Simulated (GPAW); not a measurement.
**Cd4Se3S (ordered alloy, started on the zincblende lattice) (P-43m): changed settings of a GW run in GPAW**

A base run on Cd4Se3S (ordered alloy, started on the zincblende lattice) (P-43m), then changed inputs.

Calculated with GPAW 26.7.0; PBE and many-body steps on it, plane waves.

The structure was built from a prototype and need not be the compound's stable phase.

**1. The starting structure**

It takes space group P-43m (No. 215, cubic). Conventional cell: a = 6.123 Å, b = 6.123 Å, c = 6.123 Å, α = 90.00°, β = 90.00°, γ = 90.00°. Nearest to S lie 4 Cd at 2.58 Å. Nearest to Cd lie 1 S at 2.58 Å and 3 Se at 2.67 Å. Nearest to Se lie 4 Cd at 2.67 Å. Farther neighbours and most contacts between anions are not listed.

Coordinates:

```cif
data_structure
_symmetry_space_group_name_H-M 'P 1'
_symmetry_Int_Tables_number 1
_cell_length_a 6.1227
_cell_length_b 6.1227
_cell_length_c 6.1227
_cell_angle_alpha 90.000
_cell_angle_beta 90.000
_cell_angle_gamma 90.000
_cell_volume 229.53
loop_
_atom_site_label
_atom_site_type_symbol
_atom_site_fract_x
_atom_site_fract_y
_atom_site_fract_z
_atom_site_occupancy
S1 S 0.00000 0.00000 0.00000 1
Cd2 Cd 0.75636 0.75636 0.75636 1
Se3 Se 0.50000 0.50000 0.00000 1
Cd4 Cd 0.24364 0.24364 0.75636 1
Se5 Se 0.50000 0.00000 0.50000 1
Cd6 Cd 0.24364 0.75636 0.24364 1
Se7 Se 0.00000 0.50000 0.50000 1
Cd8 Cd 0.75636 0.24364 0.24364 1
```

The structure was relaxed with PBE. The structure type comes from a generator and need not be one that this composition takes. The runs that relaxed it are not among those shown.

**2. Base**

This step: GPAW 26.7.0; G0W0 on PBE, plane waves, PAW.

Now the one-shot GW correction: screening in the RPA, then the self-energy of the levels asked for.

Contents of run.py:

```python
import json
import numpy as np
from gpaw.mpi import world
from gpaw.response.g0w0 import G0W0

gw = G0W0('full.gpw',
    filename='gw',
    kpts=[0],
    bands=(34, 38),
    ecut=24,
    nbands=61,
    integrate_gamma='WS',
    ppa=True)
gw.calculate()
res = {mode: {k: v for k, v in r.items() if k != 'sigma_eskwn'}
       for mode, r in gw.all_results.items()}

if world.rank == 0:
    with open('result.json', 'w') as f:
        json.dump(res, f, default=lambda x: x.tolist())
```

The run is started by

```console
$ mpirun -n 4 gpaw python run.py
```

Numbers of over 12 decimals in the logs are rounded to 6 here.

The program printed:

```text
Using integrator: PointIntegrator
FrequencyGridDescriptor(from 0.000+0.000j to 0.000+27.211j eV, 2 points)
Nonperiodic BCs:  [False False False]
Using integrator: PointIntegrator
FrequencyGridDescriptor(from 0.000+0.000j to 0.000+27.211j eV, 2 points)
Nonperiodic BCs:  [False False False]
  ___  _ _ _
 |   || | | |
 | | || | | |
 |__ ||_____|
 |___|

BZ k-points: Symmetries present (total): 24

  [... matrices ...]
8 k-points: 2 x 2 x 2 Monkhorst-Pack grid + [1/4,1/4,1/4]
4 k-points in the irreducible part of the Brillouin zone
       k-points in crystal coordinates                weights
   0:     0.00000000    0.00000000    0.00000000          1/8
   1:     0.50000000    0.00000000    0.00000000          3/8
   2:     0.50000000    0.50000000    0.00000000          3/8
   3:     0.50000000    0.50000000    0.50000000          1/8

Distributing spins, k-points and bands (1 x 1 x 4) over 4 processes
Number of blocks: 1

Quasi particle states:
k-points (IBZ indices): [0]
Band range: (34, 38)
  [... matrices ...]
Computational parameters:
Plane wave cut-off: 24 eV
Number of bands: 61
Coulomb cutoff: None
Broadening: 0.1 eV

fxc modes: GW
Kernel: RPA
Using Godby-Needs plasmon-pole approximation:
  Fitting energy: i*E0, E0 = 1.000 Hartree
Summing all q:

Calculating screened Coulomb potential
No Coulomb truncation
FrequencyGridDescriptor(from 0.000+0.000j to 0.000+27.211j eV, 2 points)
Removing empty qpoint cache files...

Calculating chi0 body with:
    Ground state adapter containing:
    Number of spins: 1
    Number of kpoints: 8
    Number of irreducible kpoints: 4
    Number of completely occupied states: 36
    Number of partially occupied states: 36
    Occupied states memory: 14.83154296875 M / cpu

    Linear response parametrization:
    q_c: [0.0, 0.0, 0.0]
    Number of frequency points: 2
    Planewave cutoff: 24.0
    Number of bands: 61
    Number of planewaves: 57
    Broadening (eta): 1e-06
    comm.size: 4
    kncomm.size: 4
    blockcomm.size: 1

    Memory estimate of potentially large arrays:
        chi0_wGG: 0.099152 M / cpu
Integrating chi0 body.

Symmetries of q_c:
    Direct symmetries (Uq -> q): 24
    Indirect symmetries (TUq -> q): 24
In total 48 allowed symmetries.

  [... matrices ...]
4 groups of equivalent kpoints. 50.0% reduction.

Integral kind: response function
Integrating chi0 head and wings.

Symmetries of q_c:
    Direct symmetries (Uq -> q): 24
    Indirect symmetries (TUq -> q): 24
In total 48 allowed symmetries.

  [... matrices ...]
4 groups of equivalent kpoints. 50.0% reduction.

Integral kind: response function wings

Calculating chi0 body with:
    Ground state adapter containing:
    Number of spins: 1
    Number of kpoints: 8
    Number of irreducible kpoints: 4
    Number of completely occupied states: 36
    Number of partially occupied states: 36
    Occupied states memory: 14.83154296875 M / cpu

    Linear response parametrization:
[... the further q-points ...]

Results:
f:      Occupation numbers
eps:     KS-eigenvalues [eV]
vxc:     KS vxc [eV]
exx:     Exact exchange [eV]
sigma:   Self-energies [eV]
dsigma:  Self-energy derivatives
Z:       Renormalization factors
qp:      QP-energies [eV]

k-point 0 (0): (0.000, 0.000, 0.000)                GW
band       f     eps     vxc     exx   sigma  dsigma       Z      qp
                                                                   GW
  34   1.000   3.121 -17.173 -19.778   3.050  -0.272   0.786   3.471
  35   1.000   3.121 -17.173 -19.778   3.050  -0.271   0.786   3.471
  36   0.000   3.717 -12.483  -8.758  -2.342  -0.235   0.810   4.837
  37   0.000   6.319  -9.596  -6.008  -2.601  -0.225   0.816   7.125
```

It took 7.3 s on 4 MPI ranks of Arm Neoverse V2, shared host; peak memory 1.4 GiB.

This step gave:

- G0W0 gap on the points computed: 1.367 eV
- least direct G0W0 gap on the computed points: 1.367 eV
- Z at the valence top: 0.7865
- Z at the conduction bottom: 0.8100
- starting gap on the mesh: 0.5959 eV
- k of the valence top: 0, 0, 0
- k of the conduction bottom: 0, 0, 0

The gap on the mesh goes from 0.60 eV to 1.37 eV, a correction of +0.77 eV.

**3. Treatment of q = 0**

Edit run.py of step 2 so:

```diff
@@ -9,5 +9,5 @@
     bands=(34, 38),
-    ecut=24,
-    nbands=61,
-    integrate_gamma='WS',
+    ecut=32,
+    nbands=94,
+    integrate_gamma='1BZ',
     ppa=True)
```

The run is started by

```console
$ mpirun -n 4 gpaw python run.py
```

The program printed:

```text
Using integrator: PointIntegrator
FrequencyGridDescriptor(from 0.000+0.000j to 0.000+27.211j eV, 2 points)
Nonperiodic BCs:  [False False False]
Using integrator: PointIntegrator
FrequencyGridDescriptor(from 0.000+0.000j to 0.000+27.211j eV, 2 points)
Nonperiodic BCs:  [False False False]
  ___  _ _ _
 |   || | | |
 | | || | | |
 |__ ||_____|
 |___|

BZ k-points: Symmetries present (total): 24

  [... matrices ...]
8 k-points: 2 x 2 x 2 Monkhorst-Pack grid + [1/4,1/4,1/4]
4 k-points in the irreducible part of the Brillouin zone
       k-points in crystal coordinates                weights
   0:     0.00000000    0.00000000    0.00000000          1/8
   1:     0.50000000    0.00000000    0.00000000          3/8
   2:     0.50000000    0.50000000    0.00000000          3/8
   3:     0.50000000    0.50000000    0.50000000          1/8

Distributing spins, k-points and bands (1 x 1 x 4) over 4 processes
Number of blocks: 1

Quasi particle states:
k-points (IBZ indices): [0]
Band range: (34, 38)
  [... matrices ...]
Computational parameters:
Plane wave cut-off: 32 eV
Number of bands: 94
Coulomb cutoff: None
Broadening: 0.1 eV

fxc modes: GW
Kernel: RPA
Using Godby-Needs plasmon-pole approximation:
  Fitting energy: i*E0, E0 = 1.000 Hartree
Summing all q:

Calculating screened Coulomb potential
No Coulomb truncation
FrequencyGridDescriptor(from 0.000+0.000j to 0.000+27.211j eV, 2 points)
Removing empty qpoint cache files...

Calculating chi0 body with:
    Ground state adapter containing:
    Number of spins: 1
    Number of kpoints: 8
    Number of irreducible kpoints: 4
    Number of completely occupied states: 36
    Number of partially occupied states: 36
    Occupied states memory: 14.83154296875 M / cpu

    Linear response parametrization:
    q_c: [0.0, 0.0, 0.0]
    Number of frequency points: 2
    Planewave cutoff: 32.0
    Number of bands: 94
    Number of planewaves: 81
    Broadening (eta): 1e-06
    comm.size: 4
    kncomm.size: 4
    blockcomm.size: 1

    Memory estimate of potentially large arrays:
        chi0_wGG: 0.200226 M / cpu
Integrating chi0 body.

Symmetries of q_c:
    Direct symmetries (Uq -> q): 24
    Indirect symmetries (TUq -> q): 24
In total 48 allowed symmetries.

  [... matrices ...]
4 groups of equivalent kpoints. 50.0% reduction.

Integral kind: response function
Integrating chi0 head and wings.

Symmetries of q_c:
    Direct symmetries (Uq -> q): 24
    Indirect symmetries (TUq -> q): 24
In total 48 allowed symmetries.

  [... matrices ...]
4 groups of equivalent kpoints. 50.0% reduction.

Integral kind: response function wings

Calculating chi0 body with:
    Ground state adapter containing:
    Number of spins: 1
    Number of kpoints: 8
    Number of irreducible kpoints: 4
    Number of completely occupied states: 36
    Number of partially occupied states: 36
    Occupied states memory: 14.83154296875 M / cpu

    Linear response parametrization:
[... the further q-points ...]

Results:
f:      Occupation numbers
eps:     KS-eigenvalues [eV]
vxc:     KS vxc [eV]
exx:     Exact exchange [eV]
sigma:   Self-energies [eV]
dsigma:  Self-energy derivatives
Z:       Renormalization factors
qp:      QP-energies [eV]

k-point 0 (0): (0.000, 0.000, 0.000)                GW
band       f     eps     vxc     exx   sigma  dsigma       Z      qp
                                                                   GW
  34   1.000   3.121 -17.173 -19.778   2.898  -0.283   0.779   3.349
  35   1.000   3.121 -17.173 -19.778   2.902  -0.284   0.779   3.352
  36   0.000   3.717 -12.483  -8.758  -2.824  -0.248   0.802   4.440
  37   0.000   6.319  -9.596  -6.008  -3.215  -0.243   0.804   6.619
```

It took 71 s on 4 MPI ranks; peak memory 1.6 GiB.

This step gave:

```yaml
g0w0_gap_on_the_points_computed: 1.087 eV
least_direct_g0w0_gap_on_the_computed_points: 1.087 eV
z_at_the_valence_top: 0.7791
z_at_the_conduction_bottom: 0.8015
starting_gap_on_the_mesh: 0.5959 eV
k_of_the_valence_top: 0, 0, 0
k_of_the_conduction_bottom: 0, 0, 0
```

Against G0W0 in GPAW (2×2×2 mesh, 61 bands, screening to 24 eV, Godby-Needs plasmon pole), the gap moves by −0.279 eV.

**4. Point outside the list**

Edit run.py of step 3 so:

```diff
@@ -7,3 +7,3 @@
     filename='gw',
-    kpts=[0],
+    kpts=[9],
     bands=(34, 38),
@@ -11,3 +11,3 @@
     nbands=94,
-    integrate_gamma='1BZ',
+    integrate_gamma='WS',
     ppa=True)
```

The run is started by

```console
$ mpirun -n 4 gpaw python run.py
```

The program printed:

```text
Using integrator: PointIntegrator
FrequencyGridDescriptor(from 0.000+0.000j to 0.000+27.211j eV, 2 points)
Nonperiodic BCs:  [False False False]
Using integrator: PointIntegrator
FrequencyGridDescriptor(from 0.000+0.000j to 0.000+27.211j eV, 2 points)
Nonperiodic BCs:  [False False False]
  ___  _ _ _
 |   || | | |
 | | || | | |
 |__ ||_____|
 |___|

--- the script ended with ---
IndexError: index 9 is out of bounds for axis 0 with size 4
```

Wall time 12 s (4 MPI ranks); peak memory 0.63 GiB.

The run stopped with an error after 12 s.

The program's words: IndexError: index 9 is out of bounds for axis 0 with size 4

The fault put into this input: point outside the list.

**5. The runs together**

Times are wall times on 4 MPI ranks of Arm Neoverse V2, shared host, good to a factor of about two.

```tsv
run	mesh	bands	screening cutoff (eV)	DFT gap (eV)	gap on the mesh (eV)	direct (eV)	time
base	2×2×2	61	24	0.596	1.367	1.367	7.3 s
treatment of q = 0	2×2×2	94	32	0.596	1.087	1.087	71 s
```

**6. Summary of results**

- base: 1.367 eV
- treatment of q = 0: 1.087 eV
- known limits: not at the basis limit; no spin-orbit coupling; coarse k mesh

What this shows: Treatment of q = 0: −0.279 eV against base (keys changed: ecut_chi, nbands and integrate_gamma; the shift is their joint effect). Bands and cutoff are finite, so the gap is not at the basis limit. The miss can reach some tenths of an eV and take either sign; the mesh is an error of its own. These stock PAW sets were not made for GW; the filled d or f shell of Se lies in the frozen core, which bears on start and correction. In the G0W0 runs levels were corrected at 1 k point alone, so a gap called «on the mesh» is the least over those, and an edge elsewhere would be missed. The 2×2×2 mesh is coarse for this cell, which bears on the long-range parts of exchange and screening. The many-body steps are scalar-relativistic: spin-orbit coupling is not in them.

[Paths, hosts, dates, memory and timing lines, banners, echoed tables and standing remarks are left out of the program output.]

[Logs are printed without paths, hosts, clocks, repeated set-up lines and the standing remarks that a program may print on its own settings, such as how far it seeks lower states.]

[Runs of the session that timed out or met a known fault of the program may be left out.]

[Hosts, paths, dates, database ids (printed as entryN), source tags and the programs' standing remarks are cut or masked in the printed files.]
